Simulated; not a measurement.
# BiN (model cell, started as rocksalt type): converging a phonon calculation

Aim: how dense must the meshes and how high the cutoff be for the phonons of BiN (model cell, started as rocksalt type)?

Method: DFT LDA, scalar-relativistic, plane waves, PAW.

The structure was built from a prototype and need not be the compound's stable phase.

**1. The structure**

It takes space group Fm-3m (No. 225, cubic). The conventional cell has a = 5.046 Å, b = 5.046 Å, c = 5.046 Å, α = 90.00°, β = 90.00°, γ = 90.00°. Bi has 6 N at 2.52 Å nearest. Nearest to N lie 6 Bi at 2.52 Å. Farther neighbours and most contacts between anions are not listed.

**2. Tight relaxation**

Phonons need a cell at rest on their own settings, so the relaxation is repeated with tight tolerances on forces and stress on the k mesh and occupations of the first response run.

input.yaml reads:

```yaml
crystal:
  lattice:
    - [0.0, 2.5232178191, 2.5232178191]
    - [2.5232178191, 0.0, 2.5232178191]
    - [2.5232178191, 2.5232178191, 0.0]
  atoms:
    - { symbol: Bi, position: [0.0, 0.0, 0.0] }
    - { symbol: "N", position: [0.5, 0.5, 0.5] }
kpoints:
  mp_grid: { grid: [12, 12, 12] }
hamiltonian:
  xc: lda
scf:
  occupations: { method: gaussian, width: 0.02 }
output:
  forces: true
  stress: true
  eigenvalues: true
  write_density: true
  write_potential: true
  elf: true
  volumetric_format: npy
relax:
  adjacent_minimum: "off"
  f_tol: 0.001
  max_steps: 60
  cell: { stress_tol: 0.01 }
```

The run is started by

```bash
dft run input.yaml --threads 8 --pin off --max-ram 14336MiB --backend cpu --events-out ev --progress --plain --runs-dir out
```

Numbers of over 12 decimals in the logs are rounded to 6 here.

Output:

```text
Engine: dft, aarch64-unknown-linux-gnu
Pseudopotentials: kind: paw
Pseudopotential: Bi, paw, valence charge 15, recommended cutoff 420 eV (normal), Bi.paw
Pseudopotential: N, paw, valence charge 5, recommended cutoff 420 eV (normal), N.paw
Functional definition: SPW92
  exchange = slater_x
  correlation = pw_c
Crystal: 2 atoms, lattice volume = 32.129 Å³
Basis set: ecut = 420 eV, 609 PW (Γ)
[...]
--- Relaxed structure (3 steps of the walk, 2 accepted, 1 SCFs on fresh bases) ---
  F+E_penalty+E_count = -12458.35872276 eV   max|allowed force component| = 6.574e-30 eV/Å   (the final SCF, on the basis selected at the relaxed cell)
  cell:  # Å, volume = 32.1222 Å³
    - [0, 2.523046, 2.523046]
    - [2.523046, 0, 2.523046]
    - [2.523046, 2.523046, 0]
  atoms:
    - { symbol: Bi, position: [0, 0, 0] }
    - { symbol: N, position: [0.5, 0.5, 0.5] }
[key lines of the parts left out:]
SCF converged after 11 iterations
Free energy (F): -12458.358723 eV
Fermi energy:    13.704991 eV
P = ⅓ Tr σ = -0.0007 GPa (-0.007 kbar)
```

Run time: 1.5 s. Hardware: 8 threads of Arm Neoverse V2, shared host; peak memory 0.41 GiB; 8 s of CPU time.

Little changed from the start: no atom moved by 0.005 Å and no cell edge by 0.1 %.

This step gave:

| Quantity | Value |
| --- | --- |
| pressure | -6.74e-4 GPa |
| gap on the k-mesh | 0.1948 eV |
| volume per atom | 16.06 Å³ |
| direct gap on mesh | 0.3811 eV |

Electrostatic potential energy in the ac plane of the conventional cell at fractional y = 0.000, with atoms of Bi and N within 0.2 Å of it. With pseudopotentials it is smooth inside the atoms' cores, unlike the true potential.

Ten even steps from '_' (-84 eV) to '@' (15 eV), each cell a mean:
```
__::**@@@@%%==--**@@@@%%==__
--++%%@@@@@@%%##@@@@@@@@**==
##%%@@@@@@@@@@@@@@@@@@@@@@%%
@@@@@@@@@@@@@@@@@@@@@@@@@@@@
@@@@@@@@@@%%****##%%@@@@@@@@
++%%@@@@%%++::..--##@@@@@@**
::++@@@@##--____..**@@@@##--
--**@@@@%%==____::**@@@@%%==
##@@@@@@@@**==--++%%@@@@@@%%
@@@@@@@@@@@@%%##%%@@@@@@@@@@
@@@@@@@@@@@@@@@@@@@@@@@@@@@@
**##%%@@@@@@@@@@@@@@@@@@%%**
..--##@@@@@@**++%%@@@@%%++::
__..**@@@@##--::++@@@@##--__
```
Columns run along a (5.0 Å; values clipped at the 3rd and 97th percentile), rows up along c (5.0 Å), edges of the conventional cell, whose origin can differ from the input's. Atoms in or near the plane, at fractional coordinates: Bi at (0.00, 0.00), Bi at (0.50, 0.50), N at (0.50, 0.00), N at (0.00, 0.50).

Valence density in the ac plane of the conventional cell at fractional y = 0.000, with atoms of Bi and N within 0.2 Å of it. It is the smooth field of the valence electrons, not physical close to the nuclei.

Ten even steps from '_' (0.1 e/Å³) to '@' (7.5 e/Å³), each cell a mean:
```
%%++..____..--==::______--##
==::________....________..--
____________________________
____________________________
____________..::..__________
::..______::++**==..______::
==::______==%%@@**::____..==
==::______--##%%++..____..--
..________..--==::________..
____________________________
____________________________
::..______________________..
**==..______::::..______::++
@@**::____..====::______==%%
```
Columns run along a (5.0 Å), rows up along c (5.0 Å), edges of the conventional cell, whose origin can differ from the input's. Atoms in or near the plane, at fractional coordinates: Bi at (0.00, 0.00), Bi at (0.50, 0.50), N at (0.50, 0.00), N at (0.00, 0.50).

ELF in the ac plane of the conventional cell at fractional y = 0.000, with atoms of Bi and N within 0.2 Å of it. It is the smooth field of the valence electrons, not physical close to the nuclei.

Ten even steps from '0' (0.12) to '9' (0.78), each cell a mean:
```
02425975983330
34313899951243
33201355420123
32100122210013
87312344431258
89723421342499
28833302142595
59833300242597
99512433431389
54201233320135
22100133210012
44312588731234
13424998972342
21425952883330
```
Columns run along a (5.0 Å), rows up along c (5.0 Å), edges of the conventional cell, whose origin can differ from the input's. Atoms in or near the plane, at fractional coordinates: Bi at (0.00, 0.00), Bi at (0.50, 0.50), N at (0.50, 0.00), N at (0.00, 0.50).

The forces vanish by symmetry and the pressure is -0.001 GPa, within the tolerances set. The cell now holds 16.06 Å³/atom.

**3. Phonons on a q mesh**

Stability and thermal properties need the whole zone. Linear response on a 4×4×4 q mesh gives force constants as far as a supercell of that size would.

input.yaml reads:

```yaml
crystal:
  lattice:
    - [0.0, 2.5230461916, 2.5230461916]
    - [2.5230461916, 0.0, 2.5230461916]
    - [2.5230461916, 2.5230461916, 0.0]
  atoms:
    - { symbol: Bi, position: [0.0, 0.0, 0.0] }
    - { symbol: "N", position: [0.5, 0.5, 0.5] }
kpoints:
  mp_grid: { grid: [12, 12, 12] }
hamiltonian:
  xc: lda
scf:
  occupations: { method: gaussian, width: 0.02 }
output:
  eigenvalues: true
phonons:
  method: dfpt
  qmesh: [4, 4, 4]
  temperatures: { t_max: 1000, t_step: 50 }
  qpath:
    path:
      - [[0.0, 0.0, 0.0], [0.5, 0.0, 0.5], [0.625, 0.25, 0.625]]
      - [[0.375, 0.375, 0.75], [0.0, 0.0, 0.0], [0.5, 0.5, 0.5], [0.5, 0.25, 0.75], [0.5, 0.0, 0.5]]
    npoints: 10
```

Output:

```text
[...]
Crystal: 2 atoms, lattice volume = 32.122 Å³
Basis set: ecut = 420 eV, 609 PW (Γ), exchange–correlation on 48×48×48 points (8 copies of the dense FFT grid, shifted against one another)
Bands: 14, of which v1, the nominal top of the filled ones, is band 10 counted from 1 (9 counted from 0)
Symmetry: 48 space group operations
k-points: 72 of 1728
[...]
SCF iter   1: F=—  HF=-12458.385439 eV  |F-HF|=—  |Δ(HF+E_count)|=         —  Δρ=1.71e-2  dr2=1.23e-1  ethr=1.77e-3  ⟨swp⟩=5.8  Hψ=5211  notcnv=0
[...]
SCF iter   8: F=-12458.358724 eV  HF=-12458.358724 eV  |F-HF|=7.28e-12  |Δ(HF+E_count)|=  1.09e-11  Δρ=2.01e-8  dr2=1.19e-13  ethr=1.00e-12  ⟨swp⟩=6.0  Hψ=4386  notcnv=0
SCF 1 converged in 8 iterations: F = -12458.358724 eV  dr2 = 1.19e-13
[...]
SCF iter   9: F=-12458.358724 eV  HF=-12458.358724 eV  |F-HF|=3.64e-12  |Δ(HF+E_count)|=  3.64e-12  Δρ=6.73e-9  dr2=8.19e-15  ethr=1.00e-12  ⟨swp⟩=1.0  Hψ=2304  notcnv=0
SCF 2 converged in 9 iterations: F = -12458.358724 eV  dr2 = 8.19e-15
k-points: 163 of 1728 (irreducible under 8 space group operations, time reversal used)
[...]
SCF iter   3: F=-12458.358724 eV  HF=-12458.358724 eV  |F-HF|=1.27e-11  |Δ(HF+E_count)|=  6.55e-11  Δρ=2.80e-7  dr2=1.71e-11  ethr=1.00e-12  ⟨swp⟩=1.0  Hψ=5896  notcnv=0
SCF 3 converged in 3 iterations: F = -12458.358724 eV  dr2 = 1.71e-11
NSCF: frozen V_eff on 163 k-points
[...]
DFPT response loops at q = (0, 0, 0) (fractional): preconditioner auto → none (the input reference at scf.mixing.eps_inf says where Resta's filter doesn't serve); β = 0.50; Broyden in place of MSR1
[...]
SCF converged after 8 iterations
Free energy (F): -12458.358724 eV
[...]
Internal energy: -12458.358724 eV  (E = F + TS)
E sigma→0 (E₀):  -12458.358724 eV
Fermi energy:    13.704991 eV
[...]
--- Band table (eV; the first three rows and the last of 72) ---
  k-point 0: bands = [... 6 lower, 6.6624, 11.2204, 11.2204, 11.2204, 20.1178, 20.1178, 20.1178, 22.4420]
  k-point 1: bands = [... 6 lower, 6.3608, 11.2513, 11.2513, 11.4147, 19.1583, 19.7079, 19.7079, 21.8269]
  k-point 2: bands = [... 6 lower, 5.5875, 11.3426, 11.3426, 11.8531, 17.5065, 18.8036, 18.8036, 21.5651]
  k-point 71: bands = [... 6 lower, 3.2580, 7.6529, 7.6529, 12.9359, 15.9716, 18.1040, 18.1040, 24.1440]
--- Phonons (Γ-DFPT): 2 representative perturbations + reference (Σ response iterations 6) ---
  ASR residual: 1.711e-5 → 0.000e0 eV/Å²; symmetrization residual: 3.334e-7 eV/Å²
  ASR residual per site (eV/Å²): 1.71e-5 9.76e-6
  Γ frequencies (cm⁻¹): -206.29 -206.29 -206.29 0.00 0.00 0.00
--- Phonons (arbitrary-q DFPT): 8 irreducible q on the 4×4×4 mesh ---
  q = [0.0000, 0.0000, 0.0000] (star 1, of the zone-centre solve; hermiticity 3.25e-7, symmetrization 8.39e-13): -206.29 -206.29 -206.29 -0.00 0.00 0.00
  q = [0.0000, 0.0000, 0.2500] (star 8, 2 solved perturbations on 936 of 1728 k-point pairs; hermiticity 1.18e-7, symmetrization 1.19e-8): 36.11 36.11 112.36 261.32 261.32 372.60
[...]
q = [0.0000, 0.2500, 0.2500] (star 6, 4 solved perturbations in 1608 linear systems a pass and spin channel, the states on 510 of 1728 k-point pairs; hermiticity 4.34e-7, symmetrization 3.21e-8): -120.68 -120.68 68.43 68.43 111.21 331.15
[...]
sum rule: each row above includes the acoustic sum rule's correction from the zone centre's row sums; it moved no ω² by more than (0.44 cm⁻¹)²
  mesh force constants: q→R imaginary residual 3.57e-18; ASR residual 1.711e-5 → 0.000e0 eV/Å²; symmetrization residual 2.220e-15 eV/Å²
  interpolated dispersion: 62 rows × 6 modes
  density of states and harmonic sums: on the 24×24×24 q-mesh, interpolated from the force constants of a 4×4×4 supercell (no non-analytic term)
  largest difference from the sums on the solved wave vectors: F 4.13e-2 eV, S 5.25e-5 and C_V 1.62e-5 eV/K
  zero-point energy: 0.057914 eV/cell   skipped modes (ω ≤ 0): 327, of them read as no rigid motion or as one in doubt: 324 (6.655e-1 modes/cell left out, lowest -206.29 cm⁻¹)   left out of the sums: 1.11e-1 of the cell's modes: C_V's classical limit lies that fraction below 3 k_B per atom; for a crystal, a wire or a layer, F and S can be off by more, and a phonons.interpolated_qmesh denser along its periods is the remedy for the sampling
```

Elapsed: 70 s, on 8 threads; peak memory 2.2 GiB.

Numbers from this step:

```yaml
sum_rule_residual_before_enforcement: 1.71e-5 eV/Å²
lowest_frequency_on_the_path: -206.3 cm⁻¹
point_group: m-3m
highest_frequency_on_the_path_or_at_a_solved_wavevector: 419.7 cm⁻¹
highest_optical_mode_at_the_zone_centre_no_lo_to_term: -206.3 cm⁻¹
lowest_optical_zone_centre_mode: -206.3 cm⁻¹
lowest_mode_on_the_q_mesh_acoustic_modes_at_gamma_apart: -206.3 cm⁻¹
```

Frequencies (cm⁻¹) solved at each irreducible wavevector; negative means imaginary. Frequencies by wavevector, by row:

| q in reciprocal lattice units | star | mode 1 | mode 2 | mode 3 | mode 4 | mode 5 | mode 6 |
| --- | --- | --- | --- | --- | --- | --- | --- |
| 0 0 0 | 1 | -206.3 | -206.3 | -206.3 | 0 | 0 | 0 |
| 0 0 0.25 | 8 | 36.1 | 36.1 | 112.4 | 261.3 | 261.3 | 372.6 |
| 0 0 -0.5 | 4 | 60.8 | 60.8 | 162.6 | 342.1 | 342.1 | 412 |
| 0 0.25 0.25 | 6 | -120.7 | -120.7 | 68.4 | 68.4 | 111.2 | 331.1 |
| 0 0.25 -0.5 | 24 | 62.1 | 77.3 | 134.8 | 231.6 | 250.8 | 324.5 |
| 0 0.25 -0.25 | 12 | -91.9 | 55.8 | 102 | 138.8 | 317.1 | 381.5 |
| 0 -0.5 -0.5 | 3 | -147.6 | -147.6 | -147.4 | 94.4 | 94.4 | 151.2 |
| 0.25 -0.5 -0.25 | 6 | -124.2 | -124.2 | 99.8 | 124.5 | 124.5 | 327.4 |

Interpolated from a 4×4×4 q mesh, without the LO-TO term. Phonon branches along the path, in cm⁻¹:

| point | branch 1 | branch 2 | branch 3 | branch 4 | branch 5 | branch 6 |
| --- | --- | --- | --- | --- | --- | --- |
| Γ | -206 | -206 | -206 | 0 | 0 | 0 |
| halfway | -121 | -121 | 68 | 68 | 111 | 331 |
| X | -148 | -148 | -147 | 94 | 94 | 151 |
| halfway | -130 | -61 | 62 | 118 | 138 | 152 |
| U | -110 | 63 | 113 | 146 | 231 | 282 |
| jump to K | -110 | 63 | 113 | 146 | 231 | 282 |
| halfway | 31 | 41 | 115 | 122 | 298 | 386 |
| Γ | -206 | -206 | -206 | 0 | 0 | 0 |
| halfway | 36 | 36 | 112 | 261 | 261 | 373 |
| L | 61 | 61 | 163 | 342 | 342 | 412 |
| halfway | 65 | 77 | 144 | 232 | 274 | 378 |
| W | -124 | -124 | 100 | 124 | 124 | 327 |
| halfway | -128 | -99 | 84 | 117 | 148 | 230 |
| X | -148 | -148 | -147 | 94 | 94 | 151 |

The phonon branches as a text plot (rows in cm⁻¹):

```
    407 |                                    ********
    381 |                    ****           *        **
    354 |                   *    *               *     **
    328 |    ***           * **               *** ***    ***
    302 |       *           *  **          * *      **      *
    276 |   *             **      **                 **      *
    250 |        *       *       *          *
    224 |                 *               *           **
    198 |         **    **        **       *           *
    172 |               *           *           ****    *     *
    146 |  *        ************              **    *****   *****
    120 |      ***     * ****   **        * **          *******
     94 |    **  ****** *    *** ***       *             ***** **
     68 |   *****      * ******     *    **    **********     *
     41 |  *            *      **   **   *  ***         *
     15 | *                      *   *  *  *
    -11 |*                        **  **
    -37 |                                 *
    -63 |              *       *  **
    -89 |                           *                       ** *
   -115 |   ****    * * *******                          ******
   -141 | **    ********            **   *                 *  ***
   -167 |                            *  *
   -193 |**                          ****
         Γ           X  U|K            Γ         L        W     X
```

Symmetry leaves 8 wavevectors to solve. The lowest mode among them, the acoustic zeros apart, lies at Γ and is imaginary, 206.3i cm⁻¹, so the energy falls along it.

**4. Another q mesh, q mesh 2×2×2**

The q mesh is changed to 2×2×2, to see how far the force constants must reach.

input.yaml: that of step 3 with these lines changed.

```diff
@@ -18,3 +18,3 @@
   method: dfpt
-  qmesh: [4, 4, 4]
+  qmesh: [2, 2, 2]
   temperatures: { t_max: 1000, t_step: 50 }
```

Output:

```text
[...]
Crystal: 2 atoms, lattice volume = 32.122 Å³
Basis set: ecut = 420 eV, 609 PW (Γ), exchange–correlation on 48×48×48 points (8 copies of the dense FFT grid, shifted against one another)
Bands: 14, of which v1, the nominal top of the filled ones, is band 10 counted from 1 (9 counted from 0)
Symmetry: 48 space group operations
k-points: 72 of 1728
[...]
SCF iter   1: F=—  HF=-12458.385439 eV  |F-HF|=—  |Δ(HF+E_count)|=         —  Δρ=1.71e-2  dr2=1.23e-1  ethr=1.77e-3  ⟨swp⟩=5.8  Hψ=5211  notcnv=0
[...]
SCF iter   8: F=-12458.358724 eV  HF=-12458.358724 eV  |F-HF|=7.28e-12  |Δ(HF+E_count)|=  1.09e-11  Δρ=2.01e-8  dr2=1.19e-13  ethr=1.00e-12  ⟨swp⟩=6.0  Hψ=4386  notcnv=0
SCF 1 converged in 8 iterations: F = -12458.358724 eV  dr2 = 1.19e-13
[...]
SCF iter   9: F=-12458.358724 eV  HF=-12458.358724 eV  |F-HF|=3.64e-12  |Δ(HF+E_count)|=  3.64e-12  Δρ=6.73e-9  dr2=8.19e-15  ethr=1.00e-12  ⟨swp⟩=1.0  Hψ=2304  notcnv=0
SCF 2 converged in 9 iterations: F = -12458.358724 eV  dr2 = 8.19e-15
k-points: 163 of 1728 (irreducible under 8 space group operations, time reversal used)
[...]
SCF iter   3: F=-12458.358724 eV  HF=-12458.358724 eV  |F-HF|=1.27e-11  |Δ(HF+E_count)|=  6.55e-11  Δρ=2.80e-7  dr2=1.71e-11  ethr=1.00e-12  ⟨swp⟩=1.0  Hψ=5896  notcnv=0
SCF 3 converged in 3 iterations: F = -12458.358724 eV  dr2 = 1.71e-11
[...]
SCF converged after 8 iterations
Free energy (F): -12458.358724 eV
[...]
Internal energy: -12458.358724 eV  (E = F + TS)
E sigma→0 (E₀):  -12458.358724 eV
Fermi energy:    13.704991 eV
[...]
--- Band table (eV; the first three rows and the last of 72) ---
  k-point 0: bands = [... 6 lower, 6.6624, 11.2204, 11.2204, 11.2204, 20.1178, 20.1178, 20.1178, 22.4420]
  k-point 1: bands = [... 6 lower, 6.3608, 11.2513, 11.2513, 11.4147, 19.1583, 19.7079, 19.7079, 21.8269]
  k-point 2: bands = [... 6 lower, 5.5875, 11.3426, 11.3426, 11.8531, 17.5065, 18.8036, 18.8036, 21.5651]
  k-point 71: bands = [... 6 lower, 3.2580, 7.6529, 7.6529, 12.9359, 15.9716, 18.1040, 18.1040, 24.1440]
[...]
ASR residual: 1.711e-5 → 0.000e0 eV/Å²; symmetrization residual: 3.334e-7 eV/Å²
  ASR residual per site (eV/Å²): 1.71e-5 9.76e-6
  Γ frequencies (cm⁻¹): -206.29 -206.29 -206.29 0.00 0.00 0.00
--- Phonons (arbitrary-q DFPT): 3 irreducible q on the 2×2×2 mesh ---
[...]
interpolated dispersion: 62 rows × 6 modes
[...]
```

Elapsed: 13 s, on 8 threads; peak memory 0.93 GiB.

Numbers from this step:

- highest frequency on the path or at a solved wavevector: 412 cm⁻¹

Frequencies (cm⁻¹) solved at each irreducible wavevector; negative means imaginary. Frequencies by wavevector, by row:

| q in reciprocal lattice units | star | mode 1 | mode 2 | mode 3 | mode 4 | mode 5 | mode 6 |
| --- | --- | --- | --- | --- | --- | --- | --- |
| 0 0 0 | 1 | -206.3 | -206.3 | -206.3 | 0 | 0 | 0 |
| 0 0 -0.5 | 4 | 60.8 | 60.8 | 162.6 | 342.1 | 342.1 | 412 |
| 0 -0.5 -0.5 | 3 | -147.6 | -147.6 | -147.4 | 94.4 | 94.4 | 151.2 |

Interpolated from a 2×2×2 q mesh, rough between the solved points, without the LO-TO term. The phonon branches at the labelled points (cm⁻¹):

| point | branch 1 | branch 2 | branch 3 | branch 4 | branch 5 | branch 6 |
| --- | --- | --- | --- | --- | --- | --- |
| Γ | -206 | -206 | -206 | 0 | 0 | 0 |
| halfway | -44 | -44 | 78 | 166 | 168 | 168 |
| X | -148 | -148 | -147 | 94 | 94 | 151 |
| halfway | -108 | -105 | -88 | 107 | 122 | 164 |
| U | -10 | 60 | 91 | 173 | 216 | 218 |
| jump to K | -10 | 60 | 91 | 173 | 216 | 218 |
| halfway | -11 | 56 | 113 | 217 | 252 | 278 |
| Γ | -206 | -206 | -206 | 0 | 0 | 0 |
| halfway | -26 | -26 | 105 | 199 | 199 | 256 |
| L | 61 | 61 | 163 | 342 | 342 | 412 |
| halfway | 54 | 74 | 136 | 269 | 282 | 330 |
| W | 57 | 57 | 77 | 188 | 212 | 212 |
| halfway | -71 | -69 | -38 | 125 | 145 | 177 |
| X | -148 | -148 | -147 | 94 | 94 | 151 |

The phonon branches as a text plot (rows in cm⁻¹):

```
    399 |                                      *****
    373 |                                           *
    348 |                                     * ***  *
    322 |                    **              * *   ** *
    296 |                   ****              *      * *
    270 |                  **  **                     ***
    245 |                  ******           **         **
    219 |                 **    **                      ****
    193 |               **       *         **            *****
    167 |      *****   * **      *              ****        ****
    141 |    **  *  *** *         **       *  **    ***      *  *
    116 |         **   **  ******         * **         **     *
     90 |   *  *    ***  ******  ***                     *     **
     64 |  **** *         *    **   *    ***   **************
     38 | **            ** *****  ****  **   **             **
     13 |**      *                   ****                   *
    -13 |                 *     **          *
    -39 |      **        *       *                           *
    -65 |   ***  *      *                 **
    -90 |         **   *          **                          *
   -116 |   *          *            *     *
   -142 |  *        ***             *    *                     **
   -168 |  *                             *
   -193 |**                          ****
         Γ           X  U|K            Γ         L        W     X
```

On this path the spectrum ends at 412 cm⁻¹ (at L). A branch goes imaginary (drawn negative), down to -206 cm⁻¹ at Γ, so this structure is not a minimum of the harmonic energy.

**5. Another q mesh, q mesh 3×3×3**

The q mesh is changed to 3×3×3, to see how far the force constants must reach.

input.yaml: that of step 4 with these lines changed.

```diff
@@ -18,3 +18,3 @@
   method: dfpt
-  qmesh: [2, 2, 2]
+  qmesh: [3, 3, 3]
   temperatures: { t_max: 1000, t_step: 50 }
```

Output:

```text
[...]
Crystal: 2 atoms, lattice volume = 32.122 Å³
Basis set: ecut = 420 eV, 609 PW (Γ), exchange–correlation on 48×48×48 points (8 copies of the dense FFT grid, shifted against one another)
Bands: 14, of which v1, the nominal top of the filled ones, is band 10 counted from 1 (9 counted from 0)
Symmetry: 48 space group operations
k-points: 72 of 1728
[...]
k-point 71: bands = [... 6 lower, 3.2580, 7.6529, 7.6529, 12.9359, 15.9716, 18.1040, 18.1040, 24.1440]
[...]
ASR residual: 1.711e-5 → 0.000e0 eV/Å²; symmetrization residual: 3.334e-7 eV/Å²
  ASR residual per site (eV/Å²): 1.71e-5 9.76e-6
  Γ frequencies (cm⁻¹): -206.29 -206.29 -206.29 0.00 0.00 0.00
--- Phonons (arbitrary-q DFPT): 4 irreducible q on the 3×3×3 mesh ---
[...]
interpolated dispersion: 62 rows × 6 modes
[...]
[key lines of the parts left out:]
SCF converged after 8 iterations
Free energy (F): -12458.358724 eV
Fermi energy:    13.704991 eV
```

Wall time 32 s (8 threads); peak memory 1.4 GiB; 3.8 min of CPU time.

(Part 1 of 3 ends here.)

[Logs are printed without paths, hosts, clocks, repeated set-up lines and the standing remarks that a program may print on its own settings, such as how far it seeks lower states.]

[Hosts, paths, dates, database ids (printed as entryN), source tags and the programs' standing remarks are cut or masked in the printed files.]
